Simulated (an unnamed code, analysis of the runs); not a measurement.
## From contact to tunnelling in a linear Ag chain

How fast does the current decay across a gap in a linear Ag chain?

Calculated with the unnamed code; DFT PBE, plane waves, PAW; relaxation of a chain's period, in the first sound run; inputs show where later runs differ.

Report form: the programs' logs are mostly left out.

## Step 1: The starting structure

The cell holds 1 atom: 1 Ag. Its edges and angles: a = 7.500 Å, b = 7.500 Å, c = 2.697 Å, α = 90.0°, β = 90.0°, γ = 90.0°. Vacuum lies along a and b. The structure's axis is c.

## Step 2: Relaxation of atoms and period

Band widths follow the bond lengths, so the chain is relaxed first. The atoms and the third cell vector are free; the box across stays fixed as vacuum. Moments are seeded so that a magnetic state can form if it lies lower. A Fermi-Dirac smearing is set since the result may be a metal. The pressure printed is a third of the stress's trace over the whole box, vacuum included; only the stress along the axis is relaxed.

The input, input.yaml:

```yaml
crystal:
  lattice:
    - [7.5, 0.0, 0.0]
    - [0.0, 7.5, 0.0]
    - [0.0, 0.0, 2.697]
  atoms:
    - { symbol: Ag, position: [0.5, 0.5, 0.0], spin: 0.5 }
magnetization:
  spin_polarized: true
kpoints:
  mp_grid: { grid: [1, 1, 30] }
scf:
  occupations: { method: fermi_dirac, width: 0.05 }
hamiltonian:
  xc: pbe
relax:
  cell: { fix: [a, b, alpha, beta, gamma] }
  max_steps: 60
```

On the command line:

```sh
$ dft run input.yaml --threads 4 --pin off --max-ram 8192MiB --backend cpu --events-out ev --progress --plain --runs-dir out
```

The job ended after 6.1 s (4 threads of Intel Xeon Platinum 8375C at 2.90GHz (Ice Lake), shared host; peak memory 0.48 GiB).

The steps of the relaxation:

| step | energy less that of the first step (eV) | largest force component (eV/Å) | pressure (GPa) | volume (Å³) |
| --- | --- | --- | --- | --- |
| 1 | 0.0000 | 0.0000 | -0.24 | 151.71 |
| 2 | -0.0027 | 0.0000 | -0.17 | 150.51 |
| 3 | -0.0036 | 0.0000 | -0.09 | 149.24 |
| 4* | -0.0034 | 0.0000 | -0.08 | 149.24 |

Relaxation steps marked * repeat the geometry before them on a plane-wave basis chosen anew for their cell, so energy and pressure can jump there.

| cell as run | before | after | change |
| --- | --- | --- | --- |
| c (Å) | 2.697 | 2.653 | -1.6 % |

The relaxed structure:

```xyz
1
Lattice="7.5000 0.0000 0.0000 0.0000 7.5000 0.0000 0.0000 0.0000 2.6531" Properties=species:S:1:pos:R:3
Ag    3.7500    3.7500    0.0000
```

Numbers from this step:

```
energy at zero smearing    : -7589.2177 eV
cell length along the wire : 2.653 Å
```

The cell's length comes to 2.653 Å with no moment.

## Step 3: The wire at its relaxed period

This step: DFT PBE, plane waves, PAW; channels and complex bands of a perfect chain (unnamed code).

At the relaxed period the Bloch states of the perfect chain are found at each energy: those that move forward count the open channels, and those that decay describe how a disturbance dies away inside the wire itself. An energy step of 0.035 eV is under the 0.039 eV that the program asks for its thermal average at 300 K.

The input, input.yaml:

```yaml
crystal:
  lattice:
    - [7.5, 0.0, 0.0]
    - [0.0, 7.5, 0.0]
    - [0.0, 0.0, 2.6531019507]
  atoms:
    - { symbol: Ag, position: [0.5, 0.5, 0.0] }
kpoints:
  mp_grid: { grid: [1, 1, 31] }
scf:
  occupations: { method: fermi_dirac, width: 0.05 }
hamiltonian:
  xc: pbe
output:
  transmission:
    e_range: [-2, 2]
    de: 0.035
    kmesh: [1, 1]
    reduced_basis: true
    leads: [[0, 0]]
```

Elapsed: 7.7 s, on 4 threads; peak memory 0.56 GiB.

Numbers from this step:

| Quantity | Value |
| --- | --- |
| energy at zero smearing | -7589.2159 eV |
| channels at the energy nearest the Fermi level, one spin | 1 |
| conductance of the lead as this run defines it | 1.0000 G₀ |
| band gap | 0 eV |

Table of open channels of the lead, one spin by energy, zero at the Fermi level:

| energy (eV) | open channels of the lead, one spin |
| --- | --- |
| -2.000 | 3 |
| -1.895 | 1 |
| -1.790 | 1 |
| -1.685 | 0 |
| -1.615 | 0 |
| -1.510 | 0 |
| -1.405 | 0 |
| -1.300 | 0 |
| -1.195 | 0 |
| -1.090 | 1 |
| -0.985 | 1 |
| -0.915 | 1 |
| -0.810 | 1 |
| -0.705 | 1 |
| -0.600 | 1 |
| -0.495 | 1 |
| -0.390 | 1 |
| -0.285 | 1 |
| -0.215 | 1 |
| -0.110 | 1 |
| -0.005 | 1 |
| 0.100 | 1 |
| 0.205 | 1 |
| 0.310 | 1 |
| 0.415 | 1 |
| 0.485 | 1 |
| 0.590 | 1 |
| 0.695 | 1 |
| 0.800 | 1 |
| 0.905 | 1 |
| 1.010 | 1 |
| 1.115 | 1 |
| 1.185 | 1 |
| 1.290 | 1 |
| 1.395 | 1 |
| 1.500 | 1 |
| 1.605 | 1 |
| 1.710 | 1 |
| 1.815 | 1 |
| 1.885 | 1 |

The slowest values at each energy, most degenerate partners merged, listed up to 1.5 1/Å. The Im kz of the slowest decaying states by energy, zero at the Fermi level:

| energy (eV) | decay 1 (Å⁻¹) | decay 2 (Å⁻¹) | decay 3 (Å⁻¹) | decay 4 (Å⁻¹) |
| --- | --- | --- | --- | --- |
| -2.000 | 0.574 | 0.777 | 0.777 | 1.36 |
| -1.790 | 0.200 | 0.498 | 0.875 | 0.875 |
| -1.615 | 0.187 | 0.276 | 0.425 | 0.939 |
| -1.405 | 0.293 | 0.317 | 0.338 | 1.00 |
| -1.195 | 0.152 | 0.370 | 0.383 | 1.05 |
| -0.985 | 0.418 | 0.433 | 1.10 | 1.10 |
| -0.810 | 0.441 | 0.479 | 1.13 | 1.13 |
| -0.600 | 0.463 | 0.529 | 1.16 | 1.16 |
| -0.390 | 0.480 | 0.573 | 1.19 | 1.19 |
| -0.215 | 0.491 | 0.606 | 1.17 | 1.22 |
| -0.005 | 0.501 | 0.642 | 1.14 | 1.23 |
| 0.205 | 0.507 | 0.675 | 1.12 | 1.21 |
| 0.415 | 0.509 | 0.705 | 1.09 | 1.19 |
| 0.590 | 0.509 | 0.727 | 1.07 | 1.18 |
| 0.800 | 0.506 | 0.752 | 1.04 | 1.16 |
| 1.010 | 0.5 | 0.774 | 1.01 | 1.14 |
| 1.185 | 0.492 | 0.791 | 0.987 | 1.13 |
| 1.395 | 0.480 | 0.810 | 0.957 | 1.11 |
| 1.605 | 0.465 | 0.827 | 0.926 | 1.09 |
| 1.815 | 0.446 | 0.843 | 0.893 | 1.06 |

By hand: the program gives 1.3774 × 10^14 S/m² over the cell's cross-section of 56.25 Å² = 5.625 × 10^-19 m², so one cell conducts 7.748 × 10^-5 S. Divided by G0 = 2e²/h = 7.748 × 10^-5 S this is 1.000 G0, a resistance of 12.9 kΩ.

At the computed energy nearest the Fermi level there are 1 channel a spin, and the thermal average gives 1.000 G₀.

## Step 4: The open system, stretch of the bond -0.2 Å

This step: DFT PBE, plane waves, PAW; transmission of a junction in a chain (unnamed code).

System of this step: linear Ag chain. The cell holds 12 atoms: 12 Ag. Cell: a = 7.500 Å, b = 7.500 Å, c = 31.637 Å, α = 90.0°, β = 90.0°, γ = 90.0°. Vacuum lies along a and b. The structure's axis is c.

The cell is now read as a scatterer between two semi-infinite leads, named by two sites one period apart. The scattering states in its self-consistent potential are matched to the leads' states at each energy. One point across is taken, as for a wire in vacuum.

The input, input.yaml:

```yaml
crystal:
  lattice:
    - [7.5, 0.0, 0.0]
    - [0.0, 7.5, 0.0]
    - [0.0, 0.0, 31.6372234086]
  atoms:
    - { symbol: Ag, position: [0.5, 0.5, 0.0] }
    - { symbol: Ag, position: [0.5, 0.5, 0.083860139] }
    - { symbol: Ag, position: [0.5, 0.5, 0.167720278] }
    - { symbol: Ag, position: [0.5, 0.5, 0.251580417] }
    - { symbol: Ag, position: [0.5, 0.5, 0.335440556] }
    - { symbol: Ag, position: [0.5, 0.5, 0.419300695] }
    - { symbol: Ag, position: [0.5, 0.5, 0.496839166] }
    - { symbol: Ag, position: [0.5, 0.5, 0.580699305] }
    - { symbol: Ag, position: [0.5, 0.5, 0.664559444] }
    - { symbol: Ag, position: [0.5, 0.5, 0.748419583] }
    - { symbol: Ag, position: [0.5, 0.5, 0.832279722] }
    - { symbol: Ag, position: [0.5, 0.5, 0.916139861] }
kpoints:
  mp_grid: { grid: [1, 1, 4] }
scf:
  occupations: { method: fermi_dirac, width: 0.05 }
hamiltonian:
  xc: pbe
output:
  transmission:
    e_range: [-2, 2]
    de: 0.035
    kmesh: [1, 1]
    reduced_basis: true
    leads: [[11, 0]]
  dos: { projected: true, e_range: [-4, 3] }
  write_potential: true
  write_density: true
  volumetric_format: npy
```

Elapsed: 40 s, on 4 threads; peak memory 3.2 GiB; 2.4 min of CPU time.

This step gave:

```
energy at zero smearing                                      : -91070.4806 eV
transmission at the energy nearest the Fermi level, one spin : 0.9952
step of the lead's Hamiltonian                               : 0.8 meV
conductance of the junction                                  : 0.9953 G₀
```

Table of transmission, one spin by energy, zero at the Fermi level:

| energy (eV) | transmission, one spin |
| --- | --- |
| -2.000 | 2.15 |
| -1.895 | 0.780 |
| -1.790 | 0.597 |
| -1.685 | 0 |
| -1.615 | 0 |
| -1.510 | 0 |
| -1.405 | 0 |
| -1.300 | 0 |
| -1.195 | 0 |
| -1.090 | 0.410 |
| -0.985 | 0.886 |
| -0.915 | 0.932 |
| -0.810 | 0.963 |
| -0.705 | 0.975 |
| -0.600 | 0.982 |
| -0.495 | 0.986 |
| -0.390 | 0.990 |
| -0.285 | 0.992 |
| -0.215 | 0.993 |
| -0.110 | 0.995 |
| -0.005 | 0.995 |
| 0.100 | 0.995 |
| 0.205 | 0.995 |
| 0.310 | 0.995 |
| 0.415 | 0.995 |
| 0.485 | 0.995 |
| 0.590 | 0.995 |
| 0.695 | 0.996 |
| 0.800 | 0.996 |
| 0.905 | 0.996 |
| 1.010 | 0.997 |
| 1.115 | 0.997 |
| 1.185 | 0.997 |
| 1.290 | 0.998 |
| 1.395 | 0.998 |
| 1.500 | 0.998 |
| 1.605 | 0.998 |
| 1.710 | 0.998 |
| 1.815 | 0.999 |
| 1.885 | 0.999 |

The open channels of the lead, one spin by energy, zero at the Fermi level:

energy (eV), open channels of the lead, one spin and a bar:
```
    -2.00       3.00 ##############################
    -1.90       1.00 ##########
    -1.79       1.00 ##########
    -1.69       0.00 
    -1.58       0.00 
    -1.48       0.00 
    -1.37       0.00 
    -1.23       0.00 
    -1.12       0.00 
    -1.02       1.00 ##########
    -0.92       1.00 ##########
    -0.81       1.00 ##########
    -0.70       1.00 ##########
    -0.60       1.00 ##########
    -0.49       1.00 ##########
    -0.39       1.00 ##########
    -0.28       1.00 ##########
    -0.18       1.00 ##########
    -0.07       1.00 ##########
    -0.01       1.00 ##########
     0.07       1.00 ##########
     0.17       1.00 ##########
     0.28       1.00 ##########
     0.38       1.00 ##########
     0.48       1.00 ##########
     0.59       1.00 ##########
     0.69       1.00 ##########
     0.80       1.00 ##########
     0.91       1.00 ##########
     1.01       1.00 ##########
     1.11       1.00 ##########
     1.22       1.00 ##########
     1.36       1.00 ##########
     1.47       1.00 ##########
     1.57       1.00 ##########
     1.68       1.00 ##########
     1.78       1.00 ##########
     1.89       1.00 ##########
     1.99       1.00 ##########
```

Projected DOS an atom over height of the atomic layer and energy from the Fermi level. Layers: Ag Ag Ag Ag Ag Ag Ag Ag Ag Ag Ag Ag (hydrogen named only where alone); broadened by a Gaussian of 0.15 eV, since few k-points sample the long cell.

Ten even steps from '0' (0.2 states/eV) to '9' (10.0 states/eV), each cell a mean:
```
000000000000
000000000000
000000000000
000000000000
000000000000
000000000000
000000000000
000000000000
000000000000
001100001100
000001100000
000000000000
000001100000
222223322222
333322223333
555654456555
999997799999
656576675656
222232232222
223321123322
222223322222
000013310000
```
Columns: height of the atomic layer (Å) from 0 to 29.0; rows upwards: energy from the Fermi level (eV) from -3.98 to 1.47.

By hand: the program gives 1.3709 × 10^14 S/m² over the cell's cross-section of 56.25 Å² = 5.625 × 10^-19 m², so one cell conducts 7.711 × 10^-5 S. Divided by G0 = 2e²/h = 7.748 × 10^-5 S this is 0.995 G0, a resistance of 13.0 kΩ.

The conductance is 0.995 G₀, with 1 channel a spin open in the lead. The lead's Hamiltonian steps by 0.8 meV, which the program lets pass, though it counts in the error estimate.

## Step 5: Transmission, stretch of the bond 0.3 Å

The bond is now opened by 0.3 Å, the other bonds kept.

The cell differs from the one that the last finished run ended in (c 31.637 → 32.137 Å).

input.yaml, the sections that differ from step 4:

```yaml
crystal:
  lattice:
    - [7.5, 0.0, 0.0]
    - [0.0, 7.5, 0.0]
    - [0.0, 0.0, 32.1372234086]
  atoms:
    - { symbol: Ag, position: [0.5, 0.5, 0.0] }
    - { symbol: Ag, position: [0.5, 0.5, 0.082555419] }
    - { symbol: Ag, position: [0.5, 0.5, 0.165110838] }
    - { symbol: Ag, position: [0.5, 0.5, 0.247666258] }
    - { symbol: Ag, position: [0.5, 0.5, 0.330221677] }
    - { symbol: Ag, position: [0.5, 0.5, 0.412777096] }
    - { symbol: Ag, position: [0.5, 0.5, 0.504667485] }
    - { symbol: Ag, position: [0.5, 0.5, 0.587222904] }
    - { symbol: Ag, position: [0.5, 0.5, 0.669778323] }
    - { symbol: Ag, position: [0.5, 0.5, 0.752333742] }
    - { symbol: Ag, position: [0.5, 0.5, 0.834889162] }
    - { symbol: Ag, position: [0.5, 0.5, 0.917444581] }
# kpoints, scf, hamiltonian, output: as in step 4
```

The job ended after 26 s (4 threads; peak memory 3.3 GiB).

This step gave:

```yaml
energy_at_zero_smearing: -91070.4864 eV
transmission_at_the_energy_nearest_the_fermi_level_one_spin: 0.9831
step_of_the_lead_s_hamiltonian: 1.1 meV
conductance_of_the_junction: 0.9831 G₀
```

Transmission, one spin against energy, zero at the Fermi level:

| energy (eV) | transmission, one spin |
| --- | --- |
| -2.000 | 1.64 |
| -1.895 | 0.624 |
| -1.790 | 0.434 |
| -1.685 | 0 |
| -1.615 | 0 |
| -1.510 | 0 |
| -1.405 | 0 |
| -1.300 | 0 |
| -1.195 | 0 |
| -1.090 | 0.251 |
| -0.985 | 0.801 |
| -0.915 | 0.870 |
| -0.810 | 0.923 |
| -0.705 | 0.946 |
| -0.600 | 0.957 |
| -0.495 | 0.964 |
| -0.390 | 0.970 |
| -0.285 | 0.976 |
| -0.215 | 0.979 |
| -0.110 | 0.982 |
| -0.005 | 0.983 |
| 0.100 | 0.983 |
| 0.205 | 0.982 |
| 0.310 | 0.981 |
| 0.415 | 0.980 |
| 0.485 | 0.980 |
| 0.590 | 0.980 |
| 0.695 | 0.981 |
| 0.800 | 0.982 |
| 0.905 | 0.983 |
| 1.010 | 0.984 |
| 1.115 | 0.986 |
| 1.185 | 0.986 |
| 1.290 | 0.988 |
| 1.395 | 0.988 |
| 1.500 | 0.989 |
| 1.605 | 0.990 |
| 1.710 | 0.991 |
| 1.815 | 0.991 |
| 1.885 | 0.992 |

Projected DOS an atom over height of the atomic layer and energy from the Fermi level. Layers: Ag Ag Ag Ag Ag Ag Ag Ag Ag Ag Ag Ag (hydrogen named only where alone); broadened by a Gaussian of 0.15 eV, since few k-points sample the long cell.

Values in states/eV, 22 rows by 12 columns, each cell a mean:
```
 0.3  0.2  0.2  0.3  0.2  0.2  0.3  0.2  0.2  0.3  0.2  0.2
 0.3  0.2  0.2  0.3  0.2  0.2  0.3  0.2  0.2  0.3  0.2  0.2
 0.2  0.3  0.3  0.2  0.3  0.3  0.2  0.3  0.3  0.2  0.3  0.3
 0.2  0.4  0.2  0.3  0.3  0.3  0.3  0.2  0.4  0.2  0.3  0.3
 0.3  0.3  0.4  0.3  0.4  0.4  0.3  0.4  0.3  0.3  0.3  0.3
 0.4  0.3  0.4  0.3  0.4  0.4  0.3  0.4  0.3  0.4  0.4  0.4
 0.5  0.4  0.5  0.4  0.5  0.5  0.4  0.5  0.4  0.5  0.4  0.4
 0.5  0.6  0.5  0.5  0.7  0.7  0.5  0.5  0.6  0.5  0.6  0.6
 0.7  0.8  0.6  0.8  0.9  0.9  0.8  0.6  0.8  0.7  0.7  0.7
 1.2  1.1  1.2  1.3  1.1  1.1  1.3  1.2  1.1  1.2  1.2  1.2
 0.9  1.0  1.0  0.9  0.7  0.7  0.9  1.0  1.0  0.9  1.0  1.0
 0.2  0.2  0.2  0.1  0.1  0.1  0.1  0.2  0.2  0.2  0.2  0.2
 0.8  0.8  0.7  0.6  0.4  0.4  0.6  0.7  0.8  0.8  0.7  0.7
 2.5  2.6  2.8  2.6  1.7  1.7  2.6  2.8  2.6  2.5  2.6  2.6
 3.3  3.0  3.3  4.2  3.1  3.1  4.2  3.3  3.0  3.3  3.3  3.3
 5.9  6.1  5.0  6.6  6.2  6.2  6.6  5.0  6.1  5.9  5.7  5.7
 9.3  9.9  9.6  9.0 11.1 11.1  9.0  9.6  9.9  9.3  9.7  9.7
 6.4  5.7  7.0  4.9  7.2  7.2  4.9  7.0  5.7  6.4  6.2  6.2
 2.7  2.8  2.6  2.5  3.6  3.6  2.5  2.6  2.8  2.7  2.7  2.7
 3.2  3.0  3.1  3.6  3.0  3.0  3.6  3.1  3.0  3.2  3.1  3.1
 2.5  2.9  2.7  2.4  1.6  1.6  2.4  2.7  2.9  2.5  2.7  2.7
 1.0  0.9  0.6  0.8  0.7  0.7  0.8  0.6  0.9  1.0  0.8  0.8
```
Columns: height of the atomic layer (Å) from 2.65 to 32.1 (not evenly spaced); rows upwards: energy from the Fermi level (eV) from -3.98 to 1.47.

The conductance is 0.983 G₀, with 1 channel a spin open in the lead. The conductance is 0.99 times that of the last run that gave one. The lead's Hamiltonian steps by 1.1 meV, which the program lets pass, though it counts in the error estimate.

## Step 6: Conductance and thermopower from T(E)

This step: Landauer integrals over the computed T(E), interpolated linearly between its energies (analysis of the runs above).

Conductance and thermopower are moments of T(E) over the thermal window; sliding the window along E stands for a gate that leaves T(E) rigid.

Numbers from this step:

```yaml
conductance_at_300_k_interpolated_from_t_e: 0.9830 G₀
thermopower_at_300_k: -0.02994 μV/K
lorenz_number_over_l0: 0.9990
```

T(E) held rigid; rough near sharp steps of T(E). Conductance at 300 K against shift of the leads' level:

| shift of the leads' level (eV) | conductance at 300 K (G₀) |
| --- | --- |
| -1.65 | 0.0110 |
| -1.15 | 0.0622 |
| -1.10 | 0.249 |
| -1.00 | 0.730 |
| -0.95 | 0.824 |
| -0.85 | 0.903 |
| -0.80 | 0.923 |
| -0.70 | 0.946 |
| -0.60 | 0.956 |
| -0.55 | 0.960 |
| -0.45 | 0.966 |
| -0.40 | 0.970 |
| -0.30 | 0.975 |
| -0.25 | 0.977 |
| -0.15 | 0.981 |
| -0.05 | 0.983 |
| 0.00 | 0.983 |
| 0.10 | 0.983 |
| 0.15 | 0.983 |
| 0.25 | 0.982 |
| 0.30 | 0.981 |
| 0.40 | 0.980 |
| 0.45 | 0.980 |
| 0.55 | 0.980 |
| 0.65 | 0.980 |
| 0.70 | 0.981 |
| 0.80 | 0.982 |
| 0.85 | 0.982 |
| 0.95 | 0.984 |
| 1.00 | 0.984 |
| 1.10 | 0.985 |
| 1.20 | 0.987 |
| 1.25 | 0.987 |
| 1.35 | 0.988 |
| 1.40 | 0.988 |
| 1.50 | 0.989 |
| 1.55 | 0.990 |
| 1.65 | 0.990 |

T(E) held rigid; rough near sharp steps of T(E). Thermopower at 300 K against shift of the leads' level:

shift of the leads' level (eV), thermopower at 300 K (μV/K) and a bar from the least value:
```
    -1.65        390 ##############################
    -1.10       -143 
    -0.95        -13 #######
    -0.85         -4 ########
    -0.70         -1 ########
    -0.55         -1 ########
    -0.40          0 ########
    -0.30          0 ########
    -0.15          0 ########
     0.00          0 ########
     0.15          0 ########
     0.25          0 ########
     0.40          0 ########
     0.55          0 ########
     0.70          0 ########
     0.80          0 ########
     0.95          0 ########
     1.10          0 ########
     1.25          0 ########
     1.35          0 ########
     1.50          0 ########
     1.65          0 ########
```

The two levels move by half the bias each and T(E) is held rigid. Table of current from the zero-bias T(E) by bias:

| bias (V) | current from the zero-bias T(E) (μA) |
| --- | --- |
| 0.000 | 0 |
| 0.100 | 7.62 |
| 0.200 | 15.2 |
| 0.300 | 22.8 |
| 0.400 | 30.4 |
| 0.500 | 38.0 |
| 0.600 | 45.6 |
| 0.700 | 53.2 |
| 0.800 | 60.8 |
| 0.900 | 68.3 |
| 1.000 | 75.8 |
| 1.100 | 83.4 |
| 1.200 | 90.9 |
| 1.300 | 98.4 |
| 1.400 | 106 |
| 1.500 | 113 |
| 1.600 | 121 |
| 1.700 | 128 |
| 1.800 | 135 |
| 1.900 | 142 |
| 2.000 | 149 |

By hand, Mott's formula: S = −(π²k²T/3e) d ln T/dE, and π²k²T/3e = 7.33 μV/K × eV at 300 K. The computed T is 0.983 at -0.075 eV and 0.983 at +0.065 eV, so d ln T/dE ≈ 0.00430 per eV and S ≈ -0.0315 μV/K, against -0.0299 from the integrals.

The thermopower is -0.0299 μV/K. The Lorenz ratio is 1.00, where the Wiedemann-Franz law gives 1. Moving the level by up to 0.1 eV either way gives -0.13 to 0.038 μV/K.

## Step 7: The open system, stretch of the bond 0.7 Å

This step: DFT PBE, plane waves, PAW; transmission of a junction in a chain (unnamed code).

The bond is now opened by 0.7 Å, the other bonds kept.

The cell differs from the one that the last finished run ended in (c 32.137 → 32.537 Å).

input.yaml, the sections that differ from step 5:

```yaml
crystal:
  lattice:
    - [7.5, 0.0, 0.0]
    - [0.0, 7.5, 0.0]
    - [0.0, 0.0, 32.5372234086]
  atoms:
    - { symbol: Ag, position: [0.5, 0.5, 0.0] }
    - { symbol: Ag, position: [0.5, 0.5, 0.081540515] }
    - { symbol: Ag, position: [0.5, 0.5, 0.16308103] }
    - { symbol: Ag, position: [0.5, 0.5, 0.244621545] }
    - { symbol: Ag, position: [0.5, 0.5, 0.32616206] }
    - { symbol: Ag, position: [0.5, 0.5, 0.407702575] }
    - { symbol: Ag, position: [0.5, 0.5, 0.51075691] }
    - { symbol: Ag, position: [0.5, 0.5, 0.592297425] }
    - { symbol: Ag, position: [0.5, 0.5, 0.67383794] }
    - { symbol: Ag, position: [0.5, 0.5, 0.755378455] }
    - { symbol: Ag, position: [0.5, 0.5, 0.83691897] }
    - { symbol: Ag, position: [0.5, 0.5, 0.918459485] }
# kpoints, scf, hamiltonian, output: as in step 5
```

The job ended after 27 s (4 threads; peak memory 3.3 GiB).

The conductance is 0.885 G₀, with 1 channel a spin open in the lead. The conductance is 0.90 times that of the last run that gave one. The lead's Hamiltonian steps by 2.4 meV, which the program lets pass, though it counts in the error estimate.

(Continued in part 2 of 2.)

[Logs are printed without paths, hosts, clocks, repeated set-up lines and the standing remarks that a program may print on its own settings, such as how far it seeks lower states.]

[Hosts, paths, dates, database ids (printed as entryN), source tags and the programs' standing remarks are cut or masked in the printed files.]
